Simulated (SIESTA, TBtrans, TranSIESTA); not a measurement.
# Green-function transport: 1,4-benzenedithiolate between two C chains (relaxed at zero bias, lead layers held), part 2 of 5

Aim: the current through 1,4-benzenedithiolate between two C chains (relaxed at zero bias, lead layers held) as the bias grows, with the potential solved under bias. The current runs along the third cell vector; the first and last atoms are layers of the leads.

SIESTA 5.4.2, TranSIESTA 5.4.2 and TBtrans 5.4.2; PBE, numerical atomic orbitals (DZP), PseudoDojo norm-conserving files converted to PSML; Green functions with half-infinite leads (the session's first sound run).

So far. Step 2 (Relaxing the channel): The path lists 22 of the run's 23 geometries; the energy of the last one is missing from the table. From the first geometry to the last the energy changes by -2.41 eV. Step 3 (One principal layer of the lead): SIESTA lists orbital radii in bohr. The longest on the lead's atoms, 5.44 bohr, is 2.88 Å, so two such orbitals overlap up to 5.75 Å; the nearest atoms of layers two apart are 8.96 Å apart.

## 4. The junction at zero bias

This step: PBE, numerical atomic orbitals (DZP), PseudoDojo norm-conserving files converted to PSML; open system by non-equilibrium Green functions (TranSIESTA 5.4.2).

System of this step: 1,4-benzenedithiolate between two C chains as built, then relaxed. The cell holds 28 atoms: 22 C, 2 S and 4 H. Its edges and angles: a = 11.140 Å, b = 9.000 Å, c = 28.677 Å, α = 90.0°, β = 90.0°, γ = 90.0°. Regions: left electrode layer, 6 atoms (6 C); scattering region, 16 atoms (10 C, 2 S and 4 H); right electrode layer, 6 atoms (6 C). Vacuum lies along a and b. The structure's axis is c.

The scattering region is made self-consistent with the leads attached; the density comes from a contour in the complex plane, and the charge is free to flow in or out.

DEV.fdf reads:

```
SystemLabel DEV
NumberOfAtoms 28
NumberOfSpecies 3
%block ChemicalSpeciesLabel
  1 6 C
  2 16 S
  3 1 H
%endblock ChemicalSpeciesLabel
LatticeConstant 1.0 Ang
%block LatticeVectors
  11.140070 0.000000 0.000000
  0.000000 9.000000 0.000000
  0.000000 0.000000 28.676661
%endblock LatticeVectors
AtomicCoordinatesFormat Ang
%block AtomicCoordinatesAndAtomicSpecies
  5.570035 4.500000 0.640000 1
  5.570035 4.500000 1.920000 1
  5.570035 4.500000 3.200000 1
  5.570035 4.500000 4.480000 1
  5.570035 4.500000 5.760000 1
  5.570035 4.500000 7.040000 1
  5.523676 4.590598 8.402689 1
  5.499212 4.651645 9.699257 1
  4.767866 5.224203 11.124163 2
  7.585706 4.947742 12.817918 3
  5.381956 4.889551 12.881227 1
  3.249566 4.925485 13.398940 3
  6.682024 4.909148 13.459982 1
  4.285395 4.897163 13.800791 1
  6.854673 4.897164 14.875872 1
  4.458047 4.909149 15.216680 1
  7.890503 4.925484 15.277723 3
  5.758109 4.889553 15.795423 1
  3.554364 4.947741 15.858745 3
  6.372216 5.224214 17.552492 2
  5.640836 4.651620 18.977657 1
  5.616408 4.590620 20.273685 1
  5.570035 4.500000 21.636661 1
  5.570035 4.500000 22.916661 1
  5.570035 4.500000 24.196661 1
  5.570035 4.500000 25.476661 1
  5.570035 4.500000 26.756661 1
  5.570035 4.500000 28.036661 1
%endblock AtomicCoordinatesAndAtomicSpecies
XC.Functional GGA
XC.Authors PBE
PAO.BasisSize DZP
PAO.EnergyShift 0.01 Ry
PAO.SplitNorm 0.15
Mesh.Cutoff 250 Ry
ElectronicTemperature 300 K
Spin non-polarized
MaxSCFIterations 200
SCF.MustConverge true
SCF.DM.Tolerance 0.002
SCF.H.Tolerance 0.03 eV
TS.SCF.DM.Tolerance 0.0001
TS.SCF.H.Tolerance 2.205e-04 Ry
SCF.Mixer.Method Pulay
SCF.Mixer.Weight 0.1
SCF.Mixer.History 10
WriteMullikenPop 1
%block kgrid.MonkhorstPack
  1 0 0 0.0
  0 1 0 0.0
  0 0 6 0.0
%endblock kgrid.MonkhorstPack
%block TS.Elecs
  Left
  Right
%endblock TS.Elecs
%block TS.Elec.Left
  HS ELEC.TSHS
  DM-init bulk
  chemical-potential Left
  semi-inf-direction -A3
  electrode-position 1
  bulk true
  Eta 0.0001 eV
  Out-of-core true
  tbt.Out-of-core false
%endblock TS.Elec.Left
%block TS.Elec.Right
  HS ELEC.TSHS
  DM-init bulk
  chemical-potential Right
  semi-inf-direction +A3
  electrode-position end -1
  bulk true
  Eta 0.0001 eV
  Out-of-core true
  tbt.Out-of-core false
%endblock TS.Elec.Right
%block TS.ChemPots
  Left
  Right
%endblock TS.ChemPots
%block TS.ChemPot.Left
  mu V/2
  contour.eq
    begin
      C-Left
      T-Left
    end
%endblock TS.ChemPot.Left
%block TS.Contour.C-Left
  part circle
  from -40.0 eV + V/2 to -10 kT + V/2
  points 25
  method g-legendre
%endblock TS.Contour.C-Left
%block TS.Contour.T-Left
  part tail
  from prev to inf
  points 10
  method g-fermi
%endblock TS.Contour.T-Left
%block TS.ChemPot.Right
  mu -V/2
  contour.eq
    begin
      C-Right
      T-Right
    end
%endblock TS.ChemPot.Right
%block TS.Contour.C-Right
  part circle
  from -40.0 eV - V/2 to -10 kT - V/2
  points 25
  method g-legendre
%endblock TS.Contour.C-Right
%block TS.Contour.T-Right
  part tail
  from prev to inf
  points 10
  method g-fermi
%endblock TS.Contour.T-Right
TS.Elecs.Neglect.Principal true
TS.Contours.Eq.Pole 2.5 eV
%block TS.Contours.nEq
  neq
%endblock TS.Contours.nEq
%block TS.Contour.nEq.neq
  part line
  from -|V|/2 - 5 kT to |V|/2 + 5 kT
  delta 0.02 eV
  method mid-rule
%endblock TS.Contour.nEq.neq
SaveElectrostaticPotential true
DM.UseSaveDM true
SolutionMethod transiesta
TS.Voltage 0 eV
TS.SCF.dQ.Converge false
TS.Contours.nEq.Eta 0.005 eV
```

Started as:

```
OMP_NUM_THREADS=1 mpirun -n 4 siesta DEV.fdf > main.scf0.out
```

What it wrote:

```text
[set-up: chosen lines alone; mixer, timer, moment and ruler lines and repeats of a warning are left out throughout]
                           *  WELCOME TO SIESTA  *
reinit: Reading from file DEV.fdf
reinit: System Label: DEV
# WARNING: This information might be incomplete!
siesta: System type = chain
initatomlists: Number of atoms, orbitals, and projectors:     28   332   232
redata: Spin configuration                          = none
redata: Mesh Cutoff                                 =   250.0000 Ry
redata: Max. number of SCF Iter                     =      200
Total number of electrons:   104.000000
siesta: k-grid: Number of k-points = 4
ts: Voltage                                         =    0.0000 Volts
ts: Electronic temperature                          =  300.000000 K
ts: Solution method                                 =    BTD
ts:           >> Electrodes <<
ts: >> Left
ts:   Semi-infinite direction for electrode         = negative wrt. E3
ts:   Chemical shift                                =    0.000000 eV
ts:   Electronic temperature                        =  300.000000 K
ts:   Bulk H, S in electrode region                 =    T
ts: >> Right
ts:   Semi-infinite direction for electrode         = positive wrt. E3
ts:   Chemical shift                                =    0.000000 eV
ts:   Electronic temperature                        =  300.000000 K
ts:   Bulk H, S in electrode region                 =    T
ts:            >> Residual contour <<
ts:    Number of poles                              =   16
ts:          >> Equilibrium contour <<
 Left principal cell is perfect!
 Right principal cell is perfect!
Attempting to read DM, EDM from TSDE file... Failed...
Attempting to read DM from file... Failed...
transiesta: Initialization run using siesta
InitMesh: MESH = 108 x 90 x 288 = 2799360
InitMesh: Mesh cutoff (required, used) =   250.000   259.761 Ry
[...]
iscf     Eharris(eV)        E_KS(eV)     FreeEng(eV)     dDmax    Ef(eV) dHmax(eV)
   scf:    1    -4219.481850    -4222.509477    -4222.509484  1.944843 -5.644228 16.551849
   scf:    2    -4240.831484    -4236.143007    -4236.143007  0.216150 -5.878389  4.723214
   scf:    3    -4238.219055    -4237.240810    -4237.240810  0.019760 -5.713742  3.580101
   scf:    4    -4239.602514    -4238.787297    -4238.787298  0.047719 -5.168147  1.558352
   scf:    5    -4239.060631    -4238.972126    -4238.972126  0.026332 -4.851477  1.080313
   scf:    6    -4239.053196    -4239.048459    -4239.048459  0.018446 -4.687238  0.492251
   scf:    7    -4239.065138    -4239.060197    -4239.060197  0.004149 -4.694361  0.113309
   scf:    8    -4239.062547    -4239.061619    -4239.061619  0.001079 -4.696338  0.057319
   scf:    9    -4239.062107    -4239.061883    -4239.061883  0.000632 -4.697928  0.052803
   scf:   10    -4239.062453    -4239.062203    -4239.062203  0.001782 -4.705467  0.036148
   scf:   11    -4239.062334    -4239.062281    -4239.062281  0.000335 -4.705907  0.010693
SCF Convergence by DM+H criterion
max |DM_out - DM_in|         :     0.0003352984
max |H_out - H_in|      (eV) :     0.0106931433
SCF cycle converged after 11 iterations
[...]
*  WELCOME TO TRANSIESTA  *
[...]
transiesta: Initializing bulk DM in electrodes.
[...]
transiesta: Charge distribution, target =    104.00000
Total charge                  [Q]  :    103.72622
Device                        [D]  :     54.32407
Left                          [E1] :    22.36469
Left                 / device [C1] :     1.51901
Right                         [E2] :    22.36469
Right                / device [C2] :     1.51845
Other                         [O]  :      1.63531
Excess charge                [dQ]  : -2.73783E-01
ts-q:         D        E1        C1        E2        C2         dQ
ts-q:    56.181    22.365    -2.223    22.365    -2.251 -0.593E+01
[...]
iscf     Eharris(eV)        E_KS(eV)     FreeEng(eV)     dDmax    Ef(eV) dHmax(eV)
ts-scf:    1    -5019.351691    -5293.523642    -5293.523642  8.464219 -4.705907 33.779419
ts-q:    58.839    22.365     1.534    22.365     1.535  0.427E+01
ts-scf:    2    -5392.952000    -5473.597603    -5473.597603  6.942689 -4.705907 27.219644
ts-q:    56.929    22.365     1.529    22.365     1.528  0.235E+01
ts-scf:    3    -5489.647661    -5483.198992    -5483.198992  1.463723 -4.705907 16.456719
ts-q:    56.221    22.365     1.569    22.365     1.567  0.172E+01
ts-scf:    4    -5482.022516    -5482.734501    -5482.734501  0.833837 -4.705907 12.224041
ts-q:    54.145    22.365     1.336    22.365     1.336 -0.818E+00
ts-scf:    5    -5398.899237    -5449.905077    -5449.905077  1.910500 -4.705907  5.188115
ts-q:    54.472    22.365     1.559    22.365     1.559 -0.458E-01
ts-scf:    6    -5478.311880    -5464.835948    -5464.835948  0.316598 -4.705907  0.623767
[... further lines left out ...]
ts-q:    54.235    22.365     1.536    22.365     1.533 -0.332E+00
ts-scf:   13    -5459.097483    -5461.415066    -5461.415066  0.047534 -4.705907  1.489900
ts-q:    54.354    22.365     1.571    22.365     1.570 -0.141E+00
ts-scf:   14    -5467.567891    -5464.502623    -5464.502623  0.063710 -4.705907  0.267835
ts-q:    54.372    22.365     1.575    22.365     1.575 -0.114E+00
ts-scf:   15    -5465.361144    -5464.928557    -5464.928557  0.008949 -4.705907  0.089580
ts-q:    54.386    22.365     1.578    22.365     1.578 -0.933E-01
ts-scf:   16    -5465.587783    -5465.255662    -5465.255662  0.007564 -4.705907  0.048956
ts-q:    54.375    22.365     1.576    22.365     1.575 -0.110E+00
ts-scf:   17    -5464.708162    -5464.984881    -5464.984881  0.006521 -4.705907  0.067601
ts-q:    54.378    22.365     1.576    22.365     1.576 -0.104E+00
ts-scf:   18    -5465.168732    -5465.075976    -5465.075976  0.002143 -4.705907  0.028782
ts-q:    54.381    22.365     1.577    22.365     1.577 -0.101E+00
ts-scf:   19    -5465.199904    -5465.137380    -5465.137380  0.001513 -4.705907  0.002220
ts-q:    54.381    22.365     1.577    22.365     1.577 -0.101E+00
ts-scf:   20    -5465.125485    -5465.131485    -5465.131485  0.000168 -4.705907  0.004813
ts-q:    54.381    22.365     1.577    22.365     1.577 -0.100E+00
ts-scf:   21    -5465.157955    -5465.144597    -5465.144597  0.000327 -4.705907  0.000963
ts-q:    54.381    22.365     1.577    22.365     1.577 -0.101E+00
ts-scf:   22    -5465.129202    -5465.136972    -5465.136972  0.000170 -4.705907  0.002364
ts-q:    54.381    22.365     1.577    22.365     1.577 -0.100E+00
ts-scf:   23    -5465.149452    -5465.143154    -5465.143154  0.000150 -4.705907  0.000341
ts-q:    54.381    22.365     1.577    22.365     1.577 -0.100E+00
ts-scf:   24    -5465.141546    -5465.142357    -5465.142357  0.000018 -4.705907  0.000013
SCF Convergence by DM+H criterion
max |DM_out - DM_in|         :     0.0000179527
max |H_out - H_in|      (eV) :     0.0000132524
     Q(TS) - Q(dev)          :    -0.1002570118
SCF cycle converged after 24 iterations
[...]
siesta: E_KS(eV) =            -4237.5100
[...]
Max    2.382117    constrained
[...]
Max    1.111586    constrained
[...]
transiesta: Charge distribution, target =    104.00000
Total charge                  [Q]  :    103.89974
Device                        [D]  :     54.38128
Left                          [E1] :    22.36469
Left                 / device [C1] :     1.57708
Right                         [E2] :    22.36469
Right                / device [C2] :     1.57669
Other                         [O]  :      1.63531
Excess charge                [dQ]  : -1.00257E-01
[...]
siesta: Final energy (eV):
siesta:  Band Struct. =   -1348.659089
siesta:       Kinetic =    2661.231059
siesta:       Hartree =    6334.994882
siesta:         Edftu =       0.000000
siesta:       Eso     =       0.000000
siesta:    Ext. field =       0.000000
siesta:         Exch. =   -1340.399079
siesta:         Corr. =    -123.182412
siesta:     Bulk bias =       0.000000
siesta:   Exch.-corr. =   -1463.581492
siesta:  Ion-electron =  -15103.244199
siesta:       Ion-ion =    3333.089730
siesta:       Ekinion =       0.000000
siesta: D3 dispersion =       0.000000
siesta:         Total =   -4237.510020
ts:         E-dN  =       0.000000
ts:     Band Stru =    -752.395838
ts:       Kinetic =    1370.875811
ts:      Ion-elec =  -15040.521289
ts:         Total =   -5465.142357
siesta:         Fermi =      -4.705907
siesta: Atomic forces (eV/Ang):
siesta:      1    0.000046   -0.000180    0.004829
siesta:      2    0.000210   -0.000441    0.007763
siesta:      3    0.000661   -0.001367   -0.012609
siesta:      4    0.002810   -0.004986   -0.098797
siesta:      5    0.069514   -0.106076    0.629944
siesta:      6    0.541790   -0.883958    2.379136
siesta:      7   -0.627981    1.111586    0.664475
siesta:      8    0.009592    0.041913    0.200130
siesta:      9   -0.015193   -0.024094   -0.057372
siesta:     10   -0.008617   -0.045574   -0.010657
siesta:     11    0.026641    0.005316    0.019904
siesta:     12   -0.001866   -0.046374    0.021782
siesta:     13    0.001216   -0.025157   -0.000967
siesta:     14   -0.011946   -0.020728    0.002521
siesta:     15    0.012242   -0.020781   -0.002804
siesta:     16   -0.001666   -0.025205    0.000902
siesta:     17    0.001789   -0.046417   -0.021774
siesta:     18   -0.026086    0.005491   -0.018556
siesta:     19    0.008682   -0.045560    0.010617
siesta:     20    0.013223   -0.025326    0.058484
siesta:     21   -0.006685    0.045158   -0.235761
siesta:     22    0.626194    1.108731   -0.625724
siesta:     23   -0.541225   -0.882926   -2.382117
siesta:     24   -0.069616   -0.106353   -0.631830
siesta:     25   -0.002816   -0.004999    0.098792
siesta:     26   -0.000661   -0.001367    0.012524
siesta:     27   -0.000210   -0.000441   -0.007888
siesta:     28   -0.000046   -0.000180   -0.004959
siesta: ----------------------------------------
siesta:    Tot   -0.000003   -0.000294   -0.000011
[...]
WARNING: BASIS_ENTHALPY and BASIS_HARRIS_ENTHALPY files are deprecated. They will be removed in future releases.
[...]
Mulliken Atomic Populations:
Atom #   charge [q] valence [e]  Species
     1     0.000023    3.999977  C
     2    -0.000047    4.000047  C
     3     0.000031    3.999969  C
     4    -0.000493    4.000493  C
     5    -0.024009    4.024009  C
     6     0.053608    3.946392  C
     7    -0.070166    4.070166  C
     8    -0.069485    4.069485  C
     9     0.125109    5.874891  S
    10    -0.210031    1.210031  H
    11     0.051232    3.948768  C
    12    -0.216907    1.216907  H
    13     0.210719    3.789281  C
    14     0.200523    3.799477  C
    15     0.200520    3.799480  C
    16     0.210716    3.789284  C
    17    -0.216905    1.216905  H
    18     0.051256    3.948744  C
    19    -0.210034    1.210034  H
    20     0.124973    5.875027  S
    21    -0.069443    4.069443  C
    22    -0.070240    4.070240  C
    23     0.053872    3.946128  C
    24    -0.024077    4.024077  C
    25    -0.000495    4.000495  C
    26     0.000031    3.999969  C
    27    -0.000047    4.000047  C
    28     0.000023    3.999977  C
--------------------
 Total     0.100257
[...]
dhscf: Vacuum level (max, mean) =   -0.083480   -0.333396 eV
[...]
Job completed
Job completed
```

The job ended after 23 s (4 MPI ranks of Arm Neoverse V2, shared host; peak memory 1.1 GiB).

This step gave:

| Property | Result |
| --- | --- |
| orbitals | 332 |
| excess charge of the open region | -0.1 e |

The open region is not held to a fixed charge; it ends 0.1 electron under neutrality, which is much: levels can be shifted.

(Part 2 of 5 ends here.)

[Logs are printed without paths, hosts, clocks, repeated set-up lines and the standing remarks that a program may print on its own settings, such as how far it seeks lower states.]

[Hosts, paths, dates, database ids (printed as entryN), source tags and the programs' standing remarks are cut or masked in the printed files.]

[The hand estimate by Mott's formula is printed only where it lies within 25 % of the full integral.]
